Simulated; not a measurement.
# Wurtzite SiC, size series (72 atoms): support functions against a reference

Aim: test how closely localised support functions follow the reference on wurtzite SiC, size series (72 atoms), and at what cost. A setting counts as converged where the r.m.s. difference of forces stays under 1 % of the r.m.s. force.

Program: an electronic-structure code. Level of theory: Kohn-Sham DFT, PBE, PAW (set soft_2), plane waves. Results are calculated unless marked as measured.

## Step 1: The structure

The cell holds 72 atoms: 36 Si and 36 C. Cell: a = 9.228 Å, b = 9.228 Å, c = 10.096 Å, α = 90.0°, β = 90.0°, γ = 120.0°. It derives from SiC (wurtzite), repeated 3×3×2. Wurtzite SiC (a = 3.076 Å, c = 5.048 Å), 3 x 3 x 2 conventional cells; ideal positions.

Before any run, some limits are plain. Sampling is at Γ alone, for a cell whose shortest periodic width is 8 Å.

## Step 2: Plane-wave single point

The first run uses the default basis; a harder plane-wave run follows as the reference for the support functions.

Contents of input.yaml:

```yaml
crystal:
  lattice:
    - [9.228, 0.0, 0.0]
    - [-4.614, 7.99168, 0.0]
    - [0.0, 0.0, 10.096]
  atoms:
    - { symbol: Si, position: [0.0, 0.0, 0.0] }
    - { symbol: C, position: [0.11111, 0.22222, 0.0625] }
    - { symbol: Si, position: [0.11111, 0.22222, 0.25] }
    - { symbol: C, position: [0.0, 0.0, 0.3125] }
    - { symbol: Si, position: [0.0, 0.0, 0.5] }
    - { symbol: C, position: [0.11111, 0.22222, 0.5625] }
    - { symbol: Si, position: [0.11111, 0.22222, 0.75] }
    - { symbol: C, position: [0.0, 0.0, 0.8125] }
    - { symbol: Si, position: [0.0, 0.33333, 0.0] }
    - { symbol: C, position: [0.11111, 0.55556, 0.0625] }
    - { symbol: Si, position: [0.11111, 0.55556, 0.25] }
    - { symbol: C, position: [0.0, 0.33333, 0.3125] }
    - { symbol: Si, position: [0.0, 0.33333, 0.5] }
    - { symbol: C, position: [0.11111, 0.55556, 0.5625] }
    - { symbol: Si, position: [0.11111, 0.55556, 0.75] }
    - { symbol: C, position: [0.0, 0.33333, 0.8125] }
    - { symbol: Si, position: [0.0, 0.66667, 0.0] }
    - { symbol: C, position: [0.11111, 0.88889, 0.0625] }
    - { symbol: Si, position: [0.11111, 0.88889, 0.25] }
    - { symbol: C, position: [0.0, 0.66667, 0.3125] }
    - { symbol: Si, position: [0.0, 0.66667, 0.5] }
    - { symbol: C, position: [0.11111, 0.88889, 0.5625] }
    - { symbol: Si, position: [0.11111, 0.88889, 0.75] }
    - { symbol: C, position: [0.0, 0.66667, 0.8125] }
    - { symbol: Si, position: [0.33333, 0.0, 0.0] }
    - { symbol: C, position: [0.44444, 0.22222, 0.0625] }
    - { symbol: Si, position: [0.44444, 0.22222, 0.25] }
    - { symbol: C, position: [0.33333, 0.0, 0.3125] }
    - { symbol: Si, position: [0.33333, 0.0, 0.5] }
    - { symbol: C, position: [0.44444, 0.22222, 0.5625] }
    - { symbol: Si, position: [0.44444, 0.22222, 0.75] }
    - { symbol: C, position: [0.33333, 0.0, 0.8125] }
    - { symbol: Si, position: [0.33333, 0.33333, 0.0] }
    - { symbol: C, position: [0.44444, 0.55556, 0.0625] }
    - { symbol: Si, position: [0.44444, 0.55556, 0.25] }
    - { symbol: C, position: [0.33333, 0.33333, 0.3125] }
    - { symbol: Si, position: [0.33333, 0.33333, 0.5] }
    - { symbol: C, position: [0.44444, 0.55556, 0.5625] }
    - { symbol: Si, position: [0.44444, 0.55556, 0.75] }
    - { symbol: C, position: [0.33333, 0.33333, 0.8125] }
    - { symbol: Si, position: [0.33333, 0.66667, 0.0] }
    - { symbol: C, position: [0.44444, 0.88889, 0.0625] }
    - { symbol: Si, position: [0.44444, 0.88889, 0.25] }
    - { symbol: C, position: [0.33333, 0.66667, 0.3125] }
    - { symbol: Si, position: [0.33333, 0.66667, 0.5] }
    - { symbol: C, position: [0.44444, 0.88889, 0.5625] }
    - { symbol: Si, position: [0.44444, 0.88889, 0.75] }
    - { symbol: C, position: [0.33333, 0.66667, 0.8125] }
    - { symbol: Si, position: [0.66667, 0.0, 0.0] }
    - { symbol: C, position: [0.77778, 0.22222, 0.0625] }
    - { symbol: Si, position: [0.77778, 0.22222, 0.25] }
    - { symbol: C, position: [0.66667, 0.0, 0.3125] }
    - { symbol: Si, position: [0.66667, 0.0, 0.5] }
    - { symbol: C, position: [0.77778, 0.22222, 0.5625] }
    - { symbol: Si, position: [0.77778, 0.22222, 0.75] }
    - { symbol: C, position: [0.66667, 0.0, 0.8125] }
    - { symbol: Si, position: [0.66667, 0.33333, 0.0] }
    - { symbol: C, position: [0.77778, 0.55556, 0.0625] }
    - { symbol: Si, position: [0.77778, 0.55556, 0.25] }
    - { symbol: C, position: [0.66667, 0.33333, 0.3125] }
    - { symbol: Si, position: [0.66667, 0.33333, 0.5] }
    - { symbol: C, position: [0.77778, 0.55556, 0.5625] }
    - { symbol: Si, position: [0.77778, 0.55556, 0.75] }
    - { symbol: C, position: [0.66667, 0.33333, 0.8125] }
    - { symbol: Si, position: [0.66667, 0.66667, 0.0] }
    - { symbol: C, position: [0.77778, 0.88889, 0.0625] }
    - { symbol: Si, position: [0.77778, 0.88889, 0.25] }
    - { symbol: C, position: [0.66667, 0.66667, 0.3125] }
    - { symbol: Si, position: [0.66667, 0.66667, 0.5] }
    - { symbol: C, position: [0.77778, 0.88889, 0.5625] }
    - { symbol: Si, position: [0.77778, 0.88889, 0.75] }
    - { symbol: C, position: [0.66667, 0.66667, 0.8125] }
kpoints:
  mp_grid: { grid: [1, 1, 1] }
hamiltonian:
  xc: pbe
scf:
  occupations: { method: fixed }
output:
  forces: true
  stress: true
  populations: true
  dos:
    method: { smearing: { sigma: 0.08 } }
    de: 0.1
    projected: { site_lists: { C: [C], Si: [Si] } }
  eigenvalues: true
  write_density: true
  write_potential: true
  volumetric_format: npy
  elf: true
```

Command:

```bash
$ dft run input.yaml --threads 4 --pin off --max-ram 8192MiB --backend cpu --events-out ev --progress --plain --runs-dir out
```

Numbers of over 12 decimals in the logs are rounded to 6 here.

The program printed:

```text
Warning: the atoms were moved onto the symmetric positions of the space group found under crystal.symmetry.tolerance 1.0e-5 (fractional; no operation is sought that the atoms, as they stand in a round, miss by more than twice it, and no atom is moved by as much as it), and the run uses the moved positions. [...]
Engine: dft, x86_64-unknown-linux-gnu
Pseudopotentials: kind: paw
Pseudopotential: Si, paw, valence charge 4, recommended cutoff 420 eV (normal), Si.paw
Pseudopotential: C, paw, valence charge 4, recommended cutoff 420 eV (normal), C.paw
Functional definition: PBE
  parameter kappa = 0.804
  parameter beta = 0.066725
  exchange = pbe_x(kappa = kappa, mu = beta*pi^2/3)
  correlation = pbe_c(beta = beta)
Crystal: 72 atoms, lattice volume = 744.552 Å³
Basis set: ecut = 420 eV, 14493 PW (Γ), exchange–correlation on 128×128×144 points (8 copies of the dense FFT grid, shifted against one another)
Bands: 216, of which v1, the nominal top of the filled ones, is band 144 counted from 1 (143 counted from 0)
Symmetry: 216 space group operations
Space group: P63mc (ITA 186), of the structure as read, at distance tolerance 9.1e-5 Å
k-points: 1
Non-local potential: Si, projectors of the file, l = 0: 2, l = 1: 2, l = 2: 2
Non-local potential: C, projectors of the file, l = 0: 2, l = 1: 2, l = 2: 1
PAW form: soft (Blöchl's): semilocal exchange-correlation on the pseudo side does not see the compensation charge
PAW one-centre angular grid: Si, 110 points (default); XC on 64 Gauss nodes
PAW one-centre angular grid: C, 110 points (default); XC on 64 Gauss nodes
Initial density: superposition of atomic densities (neutral atoms: chi_scale 0, normalization atom), corrected by the library's trained network
Initial wavefunctions: pseudopotential atomic-orbital guess
Functional: x = pbe(κ = 0.804, μ = 0.219515), c = pbe(β = 0.066725)
SCF iter   1: F=—  HF=-31928.358502 eV  |F-HF|=—  |Δ(HF+E_count)|=         —  Δρ=6.13e-3  dr2=1.89e-1  ethr=1.77e-3  ⟨swp⟩=5.0  Hψ=809  notcnv=0  defer=70
preconditioner: auto → Resta (q_TF=auto, 2.329 Å⁻¹)  ε∞=4.9  [insulator: Δε(μ)=2.224 eV  Ē_g=11.669 eV  n_scr=156 (ndim 8)  ℏωp=23.1 eV  f_vac=0.000  ε∞_Penn≈4.9]
SCF iter   2: F=—  HF=-31928.326155 eV  |F-HF|=—  |Δ(HF+E_count)|=   3.23e-2  Δρ=3.04e-3  dr2=3.56e-2  ethr=6.55e-5  ⟨swp⟩=2.0  Hψ=305  notcnv=0  defer=70
SCF iter   3: F=—  HF=-31928.324978 eV  |F-HF|=—  |Δ(HF+E_count)|=   1.18e-3  Δρ=7.80e-4  dr2=3.08e-3  ethr=1.24e-5  ⟨swp⟩=2.0  Hψ=154  notcnv=0  defer=70
SCF iter   4: F=—  HF=-31928.325423 eV  |F-HF|=—  |Δ(HF+E_count)|=   4.46e-4  Δρ=1.18e-4  dr2=7.74e-5  ethr=1.07e-6  ⟨swp⟩=2.0  Hψ=296  notcnv=0  defer=64
SCF iter   5: F=—  HF=-31928.326656 eV  |F-HF|=—  |Δ(HF+E_count)|=   1.23e-3  Δρ=1.35e-5  dr2=1.40e-6  ethr=2.69e-8  ⟨swp⟩=2.0  Hψ=277  notcnv=0  defer=64
SCF iter   6: F=-31928.326657 eV  HF=-31928.326657 eV  |F-HF|=4.79e-8  |Δ(HF+E_count)|=   1.29e-6  Δρ=2.79e-6  dr2=5.09e-8  ethr=3.47e-11  ⟨swp⟩=20.0  Hψ=1885  notcnv=0
SCF 1 converged in 6 iterations: F = -31928.326657 eV  dr2 = 5.09e-8
  greatest PAW one-centre occupation: 0.637 electrons in one spin orbital (limit 2), on the C atom at site 71 (counted from 0), in its partial waves of l = 0
SCF converged after 6 iterations
Free energy (F): -31928.326657 eV
Harris-Foulkes:  -31928.326657 eV  (|F-HF|=4.79e-8)
Internal energy: -31928.326657 eV  (E = F + TS)
E sigma→0 (E₀):  -31928.326657 eV
Fermi energy:    9.731765 eV
--- Per-component energies (eV) ---
  E_band       = 1062.016481
  E_kinetic    = 4923.744746
  E_local      = -3819.492148  (includes V_loc(G=0)·N_el)
  E_nonlocal   = 1857.491549
  E_hartree    = 1188.847589
  E_xc         = -3800.286795
  E_vxc        = -3940.551719  (∫ρ·V_xc dr)
  E_paw        = -22039.358880  (= ΣΔE_a)
  E_vpaw       = -336.870790  (= ΣTr[D̂ρ^β])
  E_aug_tail   = 0.000491  (compensation charges beyond the density's cutoff)
  E_ewald      = -10239.273209
  E_smearing   = -0.000000  (= −TS)
  E_closure    = -0.000000  (closes the sum)
  Σ components = -31928.326657   (vs F -31928.326657, Δ=0.00e0)
--- Forces (eV/Å), atoms counted from 1 ---
  atom   1  Si    -0.00000000     0.00000000     0.23432457
  atom   2  C      0.00000000    -0.00000000    -0.23431765
  atom   3  Si     0.00000000     0.00000000     0.23432457
  atom   4  C     -0.00000000    -0.00000000    -0.23431765
  atom   5  Si    -0.00000000     0.00000000     0.23432457
  atom   6  C      0.00000000    -0.00000000    -0.23431765
  atom   7  Si     0.00000000     0.00000000     0.23432457
  atom   8  C     -0.00000000    -0.00000000    -0.23431765
  atom   9  Si    -0.00000000     0.00000000     0.23432457
  atom  10  C      0.00000000    -0.00000000    -0.23431765
  atom  11  Si     0.00000000     0.00000000     0.23432457
  atom  12  C     -0.00000000    -0.00000000    -0.23431765
  atom  13  Si    -0.00000000     0.00000000     0.23432457
  atom  14  C      0.00000000    -0.00000000    -0.23431765
[...]
atom  71  Si     0.00000000     0.00000000     0.23432457
  atom  72  C     -0.00000000    -0.00000000    -0.23431765
  max |Σ_I F_I| component: 2.49e-4 eV/Å
--- Stress (GPa, compression-positive) ---
        5.224236       0.000000       0.000000
        0.000000       5.224236       0.000000
        0.000000       0.000000       2.241285
  P = ⅓ Tr σ = 4.2299 GPa (42.299 kbar)
--- Band table (eV) ---
  k-point 0: bands = ["-5.8895", "-4.6909", "-4.6909", "-4.0367", [... 200 levels ...], "16.9981", "16.9981", "17.0725", "17.0725", "17.0725", "17.0725", "17.0725", "17.0725", "17.4072", "17.8661", "17.8661", "18.1893"]
--- Löwdin populations: 72 sites ---
  site symbol       q [e]
     0     Si      2.9041
     1      C      5.0156
     2     Si      2.9041
[...]
71      C      5.0156
  spilling = 0.010044 (of n_electrons = 288.000000)
```

Run time: 15 s. Hardware: 4 threads of Intel Xeon Platinum 8488C (Sapphire Rapids), shared host; peak memory 0.88 GiB.

The program notes that positions were snapped to a detected symmetry.

Numbers from this run:

| Item | Value |
| --- | --- |
| free energy | -31928.3267 eV |
| free energy per atom | -443.4490 eV/atom |
| SCF cycles | 6 |
| pressure | 4.23 GPa |
| r.m.s. force component | 0.1353 eV/Å |
| longest force | 0.2343 eV/Å |
| Fermi energy | 9.732 eV |
| gap (highest filled to lowest empty level) | 2.178 eV |
| spilling of the projection | 0.01004 |

The r.m.s. force component of 0.14 eV/Å sets the scale for the differences below.

## Step 3: Plane waves at 750 eV (750 eV)

A harder cutoff gives the support functions a reference with less basis error.

input.yaml, the sections that differ from step 2:

```yaml
output:
  forces: true
  eigenvalues: true
basis:
  ecutwfc: "750 eV"
# crystal, kpoints, hamiltonian, scf: as in step 2
```

The program printed:

```text
[...]
Crystal: 72 atoms, lattice volume = 744.552 Å³
Basis set: ecut = 750 eV, 34743 PW (Γ), exchange–correlation on 180×180×192 points (8 copies of the dense FFT grid, shifted against one another)
Bands: 216, of which v1, the nominal top of the filled ones, is band 144 counted from 1 (143 counted from 0)
Symmetry: 216 space group operations
[...]
k-points: 1
[...]
SCF iter   1: F=—  HF=-31928.495045 eV  |F-HF|=—  |Δ(HF+E_count)|=         —  Δρ=6.19e-3  dr2=1.93e-1  ethr=1.77e-3  ⟨swp⟩=5.0  Hψ=809  notcnv=0  defer=70
[...]
SCF iter   3: F=—  HF=-31928.459080 eV  |F-HF|=—  |Δ(HF+E_count)|=   1.46e-3  Δρ=7.80e-4  dr2=2.95e-3  ethr=1.25e-5  ⟨swp⟩=2.0  Hψ=154  notcnv=0  defer=20
automatic band count: iteration 3 solves 166 bands in place of 216: the levels show a gap, and the empty bands left out lie too high to hold charge; the band table lists the bands solved (type scf.n_extra_bands for more)
SCF iter   4: F=—  HF=-31928.459559 eV  |F-HF|=—  |Δ(HF+E_count)|=   4.79e-4  Δρ=1.11e-4  dr2=7.05e-5  ethr=1.03e-6  ⟨swp⟩=2.0  Hψ=296  notcnv=0  defer=14
[...]
SCF iter   6: F=-31928.460439 eV  HF=-31928.460439 eV  |F-HF|=5.26e-8  |Δ(HF+E_count)|=   1.08e-6  Δρ=2.73e-6  dr2=5.23e-8  ethr=3.47e-11  ⟨swp⟩=12.0  Hψ=816  notcnv=0
SCF 1 converged in 6 iterations: F = -31928.460439 eV  dr2 = 5.23e-8
[...]
SCF converged after 6 iterations
Free energy (F): -31928.460439 eV
[...]
Internal energy: -31928.460439 eV  (E = F + TS)
E sigma→0 (E₀):  -31928.460439 eV
Fermi energy:    9.731150 eV
[...]
Σ components = -31928.460439   (vs F -31928.460439, Δ=0.00e0)
--- Forces (eV/Å), atoms counted from 1 ---
  atom   1  Si    -0.00000000     0.00000000     0.23433226
  atom   2  C      0.00000000    -0.00000000    -0.23433196
  atom   3  Si     0.00000000     0.00000000     0.23433226
  atom   4  C     -0.00000000    -0.00000000    -0.23433196
[...]
atom  72  C     -0.00000000    -0.00000000    -0.23433196
  max |Σ_I F_I| component: 1.09e-5 eV/Å
--- Band table (eV) ---
[...]
```

It took 6.3 s on 4 threads; peak memory 1.6 GiB; 21 s of CPU time.

Forces differ from the reference by 0.007 meV/Å r.m.s., 0.0049 % of their size, well within a tolerance of 1 %; the energy by -1.9 meV/atom.

## Step 4: Support functions medium

With localised support functions most steps grow linearly with size, though the diagonalisation grows faster unless the density matrix is cut; this run measures error and cost at this size. Besides, the program derives a nominal cutoff of 420 eV for this run, against the reference's 750.

This step: Kohn-Sham DFT, PBE, PAW (set soft_2), localised support functions (medium).

input.yaml, the sections that differ from step 3:

```yaml
scf:
  occupations: { method: fixed }
  eigensolver: { kind: { support_functions: { accuracy: medium } } }
  max_iter: 150
# crystal, kpoints, hamiltonian, output: as in step 3
# basis: removed
```

The program printed:

```text
Warning: scf.eigensolver.kind.support_functions: disabling space-group detection — the functions' gradient is summed over unrotated k-points, so no spatial operation reduces the k-mesh or symmetrises the density; time reversal is kept, so that k and −k are solved as one point where they differ and the mesh holds both, and exact exchange and, on two spinor components, a DFT+U term hold to it where the run has them: [...]
settings of this run that can trade accuracy for cost: scf.eigensolver.kind.support_functions [...]
[...]
Crystal: 72 atoms, lattice volume = 744.552 Å³
Basis set: ecut = 420 eV, 14493 PW (Γ), exchange–correlation on 128×128×144 points (8 copies of the dense FFT grid, shifted against one another)
Bands: 173, of which v1, the nominal top of the filled ones, is band 144 counted from 1 (143 counted from 0)
Symmetry: 1 space group operations
k-points: 1
[...]
SCF iter   1: F=—  HF=-31961.006487 eV  |F-HF|=—  |Δ(HF+E_count)|=         —  Δρ=1.41e-1  dr2=1.82e2  ethr=1.00e-1
[...]
SCF iter   8: F=—  HF=-31928.456451 eV  |F-HF|=—  |Δ(HF+E_count)|=   1.11e-3  Δρ=4.09e-5  dr2=1.03e-5  ethr=9.50e-9  κ⁻¹=3.1e-7(r=6)
SCF iter   9: F=-31928.457211 eV  HF=-31928.457211 eV  |F-HF|=3.22e-8  |Δ(HF+E_count)|=   7.60e-4  Δρ=5.17e-6  dr2=9.49e-8  ethr=3.57e-9
SCF 1 converged in 9 iterations: F = -31928.463176 eV  dr2 = 9.49e-8
[...]
SCF converged after 9 iterations
Stability not checked: this state was not tested for a lower state beside it, because the mixer in use, unlike msr1, does not test its closes by its own steps (another_mixer; see scf.mixing.algorithm and scf.lower_state_search)
Free energy (F): -31928.463176 eV
[...]
Internal energy: -31928.463176 eV  (E = F + TS)
E sigma→0 (E₀):  -31928.463176 eV
Fermi energy:    9.731198 eV
[...]
Σ components = -31928.463176   (vs F -31928.463176, Δ=0.00e0)
--- Forces (eV/Å), atoms counted from 1 ---
  atom   1  Si    -0.00019182     0.00005288     0.23407813
  atom   2  C     -0.00002440     0.00005591    -0.23449536
  atom   3  Si     0.00006552     0.00014204     0.23407279
  atom   4  C     -0.00001887     0.00012305    -0.23454050
[...]
atom  72  C     -0.00084881    -0.00061581    -0.23460607
  max |Σ_I F_I| component: 1.20e-2 eV/Å
--- Band table (eV) ---
[...]
```

Run time: 60 s. Hardware: 4 threads; peak memory 2.5 GiB.

The program notes that the band table was not solved further than the SCF left it and it switched symmetry off.

Keys that differ from the reference: basis.ecutwfc removed, support_functions.accuracy = "medium" and scf.max_iter = 150.

Forces differ from the reference by 0.47 meV/Å r.m.s., 0.34 % of their size, within a tolerance of 1 %. It took 9.6 times the reference's time (shared host, so rough). The two runs also began from different starting densities, which bears on cycles and time.

## Step 5: Support functions low

With localised support functions most steps grow linearly with size, though the diagonalisation grows faster unless the density matrix is cut; this run measures error and cost at this size. Besides, the program derives a nominal cutoff of 420 eV for this run, against the reference's 750.

This step: Kohn-Sham DFT, PBE, PAW (set soft_2), localised support functions (low).

input.yaml, the sections that differ from step 4:

```yaml
scf:
  occupations: { method: fixed }
  eigensolver: { kind: { support_functions: { accuracy: low } } }
  max_iter: 150
# crystal, kpoints, hamiltonian, output: as in step 4
```

The program printed:

```text
[...]
Crystal: 72 atoms, lattice volume = 744.552 Å³
Basis set: ecut = 420 eV, 14493 PW (Γ), exchange–correlation on 128×128×144 points (8 copies of the dense FFT grid, shifted against one another)
Bands: 173, of which v1, the nominal top of the filled ones, is band 144 counted from 1 (143 counted from 0)
Symmetry: 1 space group operations
k-points: 1
[...]
SCF iter   1: F=—  HF=-31961.006487 eV  |F-HF|=—  |Δ(HF+E_count)|=         —  Δρ=1.41e-1  dr2=1.82e2  ethr=1.00e-1
[...]
SCF iter   7: F=—  HF=-31928.455344 eV  |F-HF|=—  |Δ(HF+E_count)|=   1.85e-3  Δρ=6.84e-5  dr2=2.74e-5  ethr=1.33e-7  κ⁻¹=1.6e-6(r=5)
SCF iter   8: F=-31928.456445 eV  HF=-31928.456451 eV  |F-HF|=6.02e-6  |Δ(HF+E_count)|=   1.11e-3  Δρ=4.09e-5  dr2=1.03e-5  ethr=9.50e-9
SCF 1 converged in 8 iterations: F = -31928.463173 eV  dr2 = 1.03e-5
[...]
SCF converged after 8 iterations
[...]
Free energy (F): -31928.463173 eV
[...]
Internal energy: -31928.463173 eV  (E = F + TS)
E sigma→0 (E₀):  -31928.463173 eV
Fermi energy:    9.731625 eV
[...]
Σ components = -31928.463173   (vs F -31928.463173, Δ=0.00e0)
--- Forces (eV/Å), atoms counted from 1 ---
  atom   1  Si    -0.00023210     0.00007880     0.23404713
  atom   2  C      0.00007607     0.00001414    -0.23452755
  atom   3  Si     0.00009149     0.00011652     0.23404996
  atom   4  C     -0.00008246     0.00015840    -0.23453493
[...]
atom  72  C     -0.00086245    -0.00062500    -0.23466179
  max |Σ_I F_I| component: 1.32e-2 eV/Å
--- Band table (eV) ---
[...]
```

The job ended after 54 s (4 threads; peak memory 2.4 GiB).

Keys that differ from the reference: basis.ecutwfc removed, support_functions.accuracy = "low" and scf.max_iter = 150.

Forces differ from the reference by 0.47 meV/Å r.m.s., 0.35 % of their size, within a tolerance of 1 %. It took 8.6 times the reference's time (shared host, so rough). The two runs also began from different starting densities, which bears on cycles and time.

(Part 1 of 3 ends here.)

[Logs are printed without paths, hosts, clocks, repeated set-up lines and the standing remarks that a program may print on its own settings, such as how far it seeks lower states.]

[Hosts, paths, dates, database ids (printed as entryN), source tags and the programs' standing remarks are cut or masked in the printed files.]
